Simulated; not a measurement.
# Band gap of MoTe2/MoTe2/MoTe2 (multilayer of trigonal-prismatic sheets) from density functionals to GW

Wanted: a ladder of band gaps for MoTe2/MoTe2/MoTe2 (multilayer of trigonal-prismatic sheets), from density functionals to G0W0.

Program: an electronic-structure code. Level of theory: density functionals, hybrids and G0W0, plane waves, PAW. Results are calculated unless marked as measured.

**1. Starting point**

The cell holds 9 atoms: 3 Mo and 6 Te. Its edges and angles: a = 3.437 Å, b = 3.437 Å, c = 57.100 Å, α = 90.0°, β = 90.0°, γ = 120.0°. Regions: layer 1 (MoTe2), 3 atoms (1 Mo and 2 Te); layer 2 (MoTe2), 3 atoms (1 Mo and 2 Te); layer 3 (MoTe2), 3 atoms (1 Mo and 2 Te). Vacuum lies along c.

The structure was relaxed with PBEsol-D3(BJ). At the settings of the band run the largest force is still 0.12 eV/Å. The runs that relaxed it are not among those shown. Spin-orbit coupling is left out unless a step names it. The default PAW set here is soft_2. Its files were made with PBE. The Coulomb interaction is cut off across the vacuum.

**2. PBEsol on the 6×6×1 mesh**

Levels along a band path and on the mesh show where this functional puts the band edges.

This step: DFT, PBEsol, plane waves, PAW.

File input.yaml:

```yaml
crystal:
  lattice:
    - [3.4374752561, 0.0, 0.0]
    - [-1.7187376281, 2.9769408967, 0.0]
    - [0.0, 0.0, 57.1]
  atoms:
    - { symbol: Mo, position: [0.3333333333, 0.6666666667, 0.3832689215] }
    - { symbol: Te, position: [0.6666666667, 0.3333333333, 0.4151172609] }
    - { symbol: Te, position: [0.6666666667, 0.3333333333, 0.3514869181] }
    - { symbol: Mo, position: [0.6666666667, 0.3333333333, 0.5] }
    - { symbol: Te, position: [0.3333333333, 0.6666666667, 0.5317733712] }
    - { symbol: Te, position: [0.3333333333, 0.6666666667, 0.4682266288] }
    - { symbol: Mo, position: [0.3333333333, 0.6666666667, 0.6167310785] }
    - { symbol: Te, position: [0.6666666667, 0.3333333333, 0.6485130819] }
    - { symbol: Te, position: [0.6666666667, 0.3333333333, 0.5848827391] }
  periodic: [true, true, false]
kpoints:
  mp_grid: { grid: [6, 6, 1] }
  band_path:
    path:
      - [0, 0, 0]
      - [0.5, 0, 0]
      - [0.3333333333333, 0.3333333333333, 0]
      - [0, 0, 0]
    npoints: 10
hamiltonian:
  xc: pbesol
scf:
  occupations: { method: fermi_dirac, width: 0.02 }
  n_extra_bands: 7
output:
  eigenvalues: true
  forces: true
  stress: true
  write_density: true
  write_potential: true
  elf: true
  volumetric_format: npy
```

Command:

```console
> dft run input.yaml --threads 3 --pin off --max-ram 92160MiB --backend cuda --events-out ev --progress --plain --runs-dir out --devices 1 --max-vram 13GiB
```

Numbers of over 12 decimals in the logs are rounded to 6 here.

The program printed:

```text
scf.n_extra_bands = 7 over 69 filled bands (N_el = 138.0): the run solves 76 bands
GPUs: using 1 of 1 available (devices: 1).
Engine: dft, x86_64-unknown-linux-gnu
Pseudopotentials: kind: paw
Pseudopotential: Mo, paw, valence charge 14, recommended cutoff 420 eV (normal), Mo.paw
Pseudopotential: Te, paw, valence charge 16, recommended cutoff 420 eV (normal), Te.paw
Functional definition: PBEsol
  exchange = pbesol_x
  correlation = pbesol_c
device memory: the entry about to start is reckoned to put 6.7 GiB on a device that reports 39.3 GiB free (of which the cap on the GPU budget leaves the run 13.0 GiB)
GPU FFT provider: cuFFT
GPU libraries: cuBLAS 13.8.2, cuFFT 12.4.0, cuSOLVER 12.3.4
Crystal: 9 atoms, lattice volume = 584.313 Å³
Basis set: ecut = 420 eV, 11351 PW (Γ), exchange–correlation on 48×48×768 points (8 copies of the dense FFT grid, shifted against one another)
Bands: 76, of which v1, the nominal top of the filled ones, is band 69 counted from 1 (68 counted from 0)
Symmetry: 12 space group operations
Space group: P-6m2 (ITA 187), of the structure as read, at distance tolerance 8.4e-5 Å
k-points: 7 of 36 (time reversal used)
Non-local potential: Mo, projectors of the file, l = 0: 3, l = 1: 2, l = 2: 2, l = 3: 1
Non-local potential: Te, projectors of the file, l = 0: 2, l = 1: 2, l = 2: 2, l = 3: 2
PAW form: soft (Blöchl's): semilocal exchange-correlation on the pseudo side does not see the compensation charge
PAW frozen core: Mo, regenerated for the run's functional, and the local potential with it (the file was generated under x = pbe(κ = 0.804, μ = 0.219515), c = pbe(β = 0.066725))
PAW frozen core: Te, regenerated for the run's functional, and the local potential with it (the file was generated under x = pbe(κ = 0.804, μ = 0.219515), c = pbe(β = 0.066725))
PAW one-centre angular grid: Mo, 590 points (default); XC on 64 Gauss nodes
PAW one-centre angular grid: Te, 590 points (default); XC on 64 Gauss nodes
Initial density: superposition of atomic densities (neutral atoms: chi_scale 0, normalization atom), corrected by the library's trained network
Initial wavefunctions: pseudopotential atomic-orbital guess
GPU buffer pool allocated for 221184 grid points (all kernels)
GPU transforms: local potential and band sums: pruned to the plane-wave sphere, on 24×24×384
Functional: x = pbesol(κ = 0.804, μ = 0.123457), c = pbesol(β = 0.046)
SCF iter   1: F=—  HF=-56103.866554 eV  |F-HF|=—  |Δ(HF+E_count)|=         —  Δρ=3.73e-3  dr2=1.71e-1  ethr=1.77e-3  ⟨swp⟩=11.7  Hψ=3114  notcnv=0
preconditioner: auto → Resta (q_TF=auto, 2.145 Å⁻¹)  ε∞=4.1  [insulator: Δε(μ)=0.624 eV  Ē_g=6.460 eV  σ=0.020 eV  W_gap=1.00  n_scr=80 (ndim 8)  ℏωp=11.3 eV  f_vac=0.636  D(μ)=0.00/eV (n_scr^D=0)  ε∞_Penn≈4.1  vacuum switching on, ρ_ref=3.0e-3 e/Å³]
SCF iter   2: F=—  HF=-56103.864047 eV  |F-HF|=—  |Δ(HF+E_count)|=   2.51e-3  Δρ=2.36e-3  dr2=2.07e-1  ethr=1.24e-4  ⟨swp⟩=4.6  Hψ=1146  notcnv=0  defer=14
SCF iter   3: F=—  HF=-56103.853032 eV  |F-HF|=—  |Δ(HF+E_count)|=   1.10e-2  Δρ=1.31e-3  dr2=1.26e-2  ethr=1.24e-4  ⟨swp⟩=4.6  Hψ=901  notcnv=0  defer=13
SCF iter   4: F=—  HF=-56103.855068 eV  |F-HF|=—  |Δ(HF+E_count)|=   2.04e-3  Δρ=8.40e-4  dr2=1.34e-2  ethr=9.12e-6  ⟨swp⟩=3.6  Hψ=938  notcnv=0  defer=11
SCF iter   5: F=—  HF=-56103.854359 eV  |F-HF|=—  |Δ(HF+E_count)|=   7.09e-4  Δρ=1.45e-4  dr2=1.58e-4  ethr=9.12e-6  ⟨swp⟩=3.1  Hψ=804  notcnv=0  defer=11
SCF iter   6: F=—  HF=-56103.853757 eV  |F-HF|=—  |Δ(HF+E_count)|=   6.02e-4  Δρ=4.47e-5  dr2=7.22e-5  ethr=1.15e-7  ⟨swp⟩=4.1  Hψ=1145  notcnv=0  defer=11
SCF iter   7: F=—  HF=-56103.854911 eV  |F-HF|=—  |Δ(HF+E_count)|=   1.15e-3  Δρ=4.63e-5  dr2=4.13e-5  ethr=5.23e-8  ⟨swp⟩=2.9  Hψ=745  notcnv=0  defer=11
SCF iter   8: F=—  HF=-56103.854908 eV  |F-HF|=—  |Δ(HF+E_count)|=   2.84e-6  Δρ=1.38e-5  dr2=2.28e-6  ethr=2.99e-8  ⟨swp⟩=2.7  Hψ=709  notcnv=0  defer=11
SCF iter   9: F=—  HF=-56103.854909 eV  |F-HF|=—  |Δ(HF+E_count)|=   1.18e-6  Δρ=5.34e-6  dr2=3.27e-7  ethr=1.65e-9  ⟨swp⟩=3.0  Hψ=1091  notcnv=0  defer=11
SCF iter  10: F=-56103.854910 eV  HF=-56103.854910 eV  |F-HF|=2.31e-8  |Δ(HF+E_count)|=   1.21e-7  Δρ=1.45e-6  dr2=3.05e-8  ethr=7.25e-11  ⟨swp⟩=25.6  Hψ=6125  notcnv=0
SCF 1 converged in 10 iterations: F = -56103.854910 eV  dr2 = 3.05e-8
[...]
device memory: the entry about to start is reckoned to put 4.8 GiB on a device that reports 40.4 GiB free (of which the cap on the GPU budget leaves the run 13.0 GiB)
NSCF: frozen V_eff on 31 k-points
WARN: The output density's exchange-correlation potential varies sharply where the density is thin. Do not read a vacuum level from v_tot or v_xc, or from such a field of the output density. On a cell that repeats whose density bears no net charge and no dipole along the vacuum's axis use v_es (v_loc + v_h of the components); under efield.dipole_correction with no amplitude use v_es + v_field, which holds any externa [...]
SCF converged after 10 iterations
Free energy (F): -56103.854910 eV
Harris-Foulkes:  -56103.854910 eV  (|F-HF|=2.31e-8)
Internal energy: -56103.854910 eV  (E = F + TS)
E sigma→0 (E₀):  -56103.854910 eV
Fermi energy:    -4.254376 eV
--- Per-component energies (eV) ---
  E_band       = -4089.592300
  E_kinetic    = 2424.916647
  E_local      = -1312230.116423  (includes V_loc(G=0)·N_el)
  E_nonlocal   = -1408.321592
  E_hartree    = 655582.882080
  E_xc         = -1294.709509
  E_vxc        = -1320.123049  (∫ρ·V_xc dr)
  E_paw        = -36943.348010  (= ΣΔE_a)
  E_vpaw       = -2721.598524  (= ΣTr[D̂ρ^β])
  E_aug_tail   = -0.000976  (compensation charges beyond the density's cutoff)
  E_ewald      = 637761.966084
  E_core_change = 2.876789  (= ΣΔE_core)
  E_smearing   = -0.000000  (= −TS)
  E_closure    = 0.000000  (closes the sum)
  Σ components = -56103.854910   (vs F -56103.854910, Δ=0.00e0)
--- Forces (eV/Å), atoms counted from 1 ---
  atom   1  Mo     0.00000000    -0.00000000    -0.08983025
  atom   2  Te    -0.00000000     0.00000000    -0.04542590
  atom   3  Te     0.00000000     0.00000000    -0.11925093
  atom   4  Mo     0.00000000     0.00000000     0.00000000
  atom   5  Te     0.00000000    -0.00000000    -0.00873451
  atom   6  Te     0.00000000    -0.00000000     0.00873451
  atom   7  Mo     0.00000000    -0.00000000     0.08983025
  atom   8  Te     0.00000000     0.00000000     0.11925093
  atom   9  Te    -0.00000000     0.00000000     0.04542590
  max |Σ_I F_I| component: 3.24e-17 eV/Å
--- 2D stress c σ (N/m, compression-positive) ---
        7.268877       0.000000       0.000000
        0.000000       7.268877       0.000000
        0.000000       0.000000       0.000000
  P = ½ c Tr σ = 7.2689 N/m
--- Band table (eV; the first three rows and the last of 7) ---
  k-point 0: bands = [... 65 lower, -5.6292, -5.6292, -4.5810, -4.5786, -1.6277 (-1.6277°), -1.6277 (-1.6277°), -1.5624, -1.5624, ... 3 higher]
  k-point 1: bands = [... 65 lower, -5.6734, -5.6705, -5.1186, -4.9525, -2.7746, -2.6994, -2.5626, -2.4590, ... 3 higher]
  k-point 2: bands = [... 65 lower, -5.8669, -5.4908, -5.3667, -5.2872, -3.5182, -3.3235, -3.1230, -3.0439, ... 3 higher]
  k-point 6: bands = [... 65 lower, -6.6085, -5.0937, -4.9474, -4.7794, -3.6869, -3.5529, -3.5521, -3.5396, ... 3 higher]
  ° read free of the cell's end (the report's vacuum.weakly_bound_levels)
```

It took 8.1 s on 1 × NVIDIA H100 80GB HBM3 (shared by 6 runs) with 3 threads of AMD EPYC 7R13 (Zen 3), shared host; peak memory 1.2 GiB; 9.9 s of CPU time.

Numbers from this step:

```yaml
filled_bands: 69
gap: 0.5305 eV
valence_top_at: k = (0.033, 0.033, 0.000)
conduction_bottom_at: k = (0.200, 0.200, 0.000)
least_direct_gap: 1.092 eV
cell_height: 57.10 Å
thickness_between_outer_atoms: 16.96 Å
ionisation_potential_top_face: 4.555 eV
electron_affinity_top_face: 4.024 eV
```

Over mesh and path the gap is 0.530 eV, from k = (0.033, 0.033, 0.000) to k = (0.200, 0.200, 0.000). The least direct gap found is 1.092 eV, at k = (0.333, 0.333, 0.000). The program's warnings for this run: xc potential rough in thin density.

**3. PBEsol+SOC on the 6×6×1 mesh**

This run has two-component orbitals with spin-orbit coupling.

This step: DFT, PBEsol with spin-orbit coupling, plane waves, PAW.

input.yaml, the sections that differ from step 2:

```yaml
kpoints:
  mp_grid: { grid: [6, 6, 1] }
  band_path:
    path:
      - [0.0, 0.0, 0.0]
      - [0.5, 0.0, 0.0]
      - [0.3333333333, 0.3333333333, 0.0]
      - [0.0333333333, 0.0333333333, 0.0]
      - [0.2, 0.2, 0.0]
    npoints: 1
scf:
  occupations: { method: fermi_dirac, width: 0.02 }
  n_extra_bands: 14
magnetization:
  noncollinear: true
  spin_orbit: true
output:
  eigenvalues: true
  forces: true
  stress: true
# crystal, hamiltonian: as in step 2
```

The program printed:

```text
[...]
GPUs: using 1 of 1 available (devices: 1).
[...]
non-collinear run that drives no moment, with spin-orbit: no starting moment large enough to seed its density (crystal.atoms[].spin), no starting occupations that ask for one, no magnetisation constraint and no magnetic field, so the semilocal B_xc is pinned to zero
[...]
GPU FFT provider: cuFFT
GPU libraries: cuBLAS 13.8.2, cuFFT 12.4.0, cuSOLVER 12.3.4
Crystal: 9 atoms, lattice volume = 584.313 Å³
Basis set: ecut = 420 eV, 11351 PW (Γ), exchange–correlation on 48×48×768 points (8 copies of the dense FFT grid, shifted against one another)
Bands: 152, of which v1, the nominal top of the filled ones, is band 138 counted from 1 (137 counted from 0)
Symmetry: 12 space group operations + 12 with time reversal
[...]
k-points: 7 of 36 (time reversal used)
[...]
atom   7  Mo     0.00000000    -0.00000000     0.09021396
  atom   8  Te    -0.00000000     0.00000000     0.13131094
  atom   9  Te    -0.00000000     0.00000000     0.03391218
  max |Σ_I F_I| component: 2.78e-17 eV/Å
--- 2D stress c σ (N/m, compression-positive) ---
        7.403033       0.000000       0.000000
       -0.000000       7.403033       0.000000
        0.000000       0.000000       0.000000
  P = ½ c Tr σ = 7.4030 N/m
--- Band table (eV; the first three rows and the last of 7) ---
  k-point 0: bands = [... 134 lower, -4.5866, -4.5866, -4.5505, -4.5505, -1.9608 (-1.9608°), -1.9608 (-1.9608°), -1.8910 (-1.8910°), -1.8910 (-1.8910°), ... 10 higher]
  k-point 1: bands = [... 134 lower, -5.0794, -5.0794, -4.9390, -4.9390, -2.7972, -2.7972, -2.7235, -2.7235, ... 10 higher]
  k-point 2: bands = [... 134 lower, -5.3260, -5.3260, -5.2502, -5.2502, -3.4935, -3.4935, -3.3054, -3.3054, ... 10 higher]
  k-point 6: bands = [... 134 lower, -5.0261, -4.8283, -4.7486, -4.7074, -3.6903, -3.6786, -3.5586, -3.5582, ... 10 higher]
  ° read free of the cell's end (the report's vacuum.weakly_bound_levels)
[key lines of the parts left out:]
SCF converged after 13 iterations
Magnetization: |M| = 0.0000 μB,  M = (+0.0000, +0.0000, +0.0000) μB
Free energy (F): -56123.186958 eV
Fermi energy:    -4.232501 eV
```

Elapsed: 13 s, on 1 × NVIDIA H100 80GB HBM3 (shared by 6 runs) with 3 threads; peak memory 1.4 GiB.

This step gave:

* gap: 0.5466 eV
* valence top at: Γ
* conduction bottom at: k = (0.200, 0.200, 0.000)
* least direct gap: 1.017 eV
* cell height: 57.10 Å
* thickness between outer atoms: 16.96 Å
* ionisation potential (top face): 4.550 eV
* electron affinity (top face): 4.004 eV

Over mesh and listed points the gap is 0.547 eV, from k = Γ to k = (0.200, 0.200, 0.000). The least direct gap found is 1.017 eV, at k = (0.333, 0.333, 0.000). PBEsol+SOC against PBEsol: 0.547 − 0.530 = +0.017 eV. Mesh, set of files and cutoff are the same, but the valence top lies at another k point, so this need not be the shift of one pair of states. The spin-orbit run sees mesh and listed points alone, so its gap is an upper bound: the coupling can move an edge off these points, the more so as this crystal has no centre of inversion, and the change over the zone, its sign included where it is small, is not known.

**4. HSE06 on the 6×6×1 mesh**

HSE06 mixes in a quarter of exact exchange at short range.

This step: DFT, HSE06, plane waves, PAW.

Edit input.yaml of step 3 so:

```diff
@@ -27,12 +27,7 @@
 hamiltonian:
-  xc: pbesol
+  xc: hse06
 scf:
-  occupations: { method: fermi_dirac, width: 0.02 }
-  n_extra_bands: 14
-magnetization:
-  noncollinear: true
-  spin_orbit: true
+  occupations: { method: fixed }
+  n_extra_bands: 7
 output:
   eigenvalues: true
-  forces: true
-  stress: true
```

The program printed:

```text
[...]
GPUs: using 1 of 1 available (devices: 1).
[...]
davidson cushion auto → on  (no smearing: the cushion is to keep the highest requested band from converging to the state above it; pin scf.eigensolver.cushion to override)
[...]
GPU FFT provider: cuFFT
GPU libraries: cuBLAS 13.8.2, cuFFT 12.4.0, cuSOLVER 12.3.4
Crystal: 9 atoms, lattice volume = 584.313 Å³
Basis set: ecut = 420 eV, 11351 PW (Γ)
[...]
k-point 0: bands = [... 65 lower, -6.0079, -6.0079, -4.8557, -4.8039, -1.2871, -1.2871, -1.2163, -1.2163, ... 3 higher]
  k-point 1: bands = [... 65 lower, -6.0696, -6.0612, -5.4193, -5.2717, -2.4821, -2.4045, -2.2629, -2.1262, ... 3 higher]
  k-point 2: bands = [... 65 lower, -6.2736, -5.8861, -5.7504, -5.6578, -3.2804, -3.0698, -2.9052, -2.7719, ... 3 higher]
  k-point 6: bands = [... 65 lower, -7.1610, -5.3554, -5.1946, -5.0157, -3.4982, -3.3355, -3.3288, -3.3153, ... 3 higher]
  the weakly bound empty levels are not read free of the cell's end (exact_exchange)
[key lines of the parts left out:]
Free energy (F): -56782.386569 eV
Fermi energy:    -4.803945 eV
```

Run time: 97 s. Hardware: 1 × NVIDIA H100 80GB HBM3 (shared by 6 runs) with 3 threads; peak memory 2.6 GiB.

Numbers from this step:

| Quantity | Value |
| --- | --- |
| gap | 0.9315 eV |
| valence top at | Γ |
| conduction bottom at | k = (0.200, 0.200, 0.000) |
| least direct gap | 1.517 eV |
| ionisation potential (top face) | 4.804 eV |
| electron affinity (top face) | 3.872 eV |
| exact-exchange fraction | 0.25 |

Over mesh and listed points the gap is 0.931 eV, from k = Γ to k = (0.200, 0.200, 0.000). The least direct gap found is 1.517 eV, at k = (0.333, 0.333, 0.000). On the 6×6×1 mesh alone the same run gives 1.063 eV, so that mesh misses an edge of HSE06: 1.063 − 0.931 = +0.132 eV. HSE06 against PBEsol: 0.931 − 0.530 = +0.401 eV. Mesh, set of files and cutoff are the same, but the valence top lies at another k point, so this need not be the shift of one pair of states.

[end of part 1 of 2]

[Paths, hosts, dates, memory and timing lines, banners, echoed tables and standing remarks are left out of the program output.]

[Logs are printed without paths, hosts, clocks, repeated set-up lines and the standing remarks that a program may print on its own settings, such as how far it seeks lower states.]

[Runs of the session that timed out or met a known fault of the program may be left out.]

[Cells called generated may have been cut or substituted from an entry of the Crystallography Open Database or the Materials Project.]

[Hosts, paths, dates, database ids (printed as entryN), source tags and the programs' standing remarks are cut or masked in the printed files.]
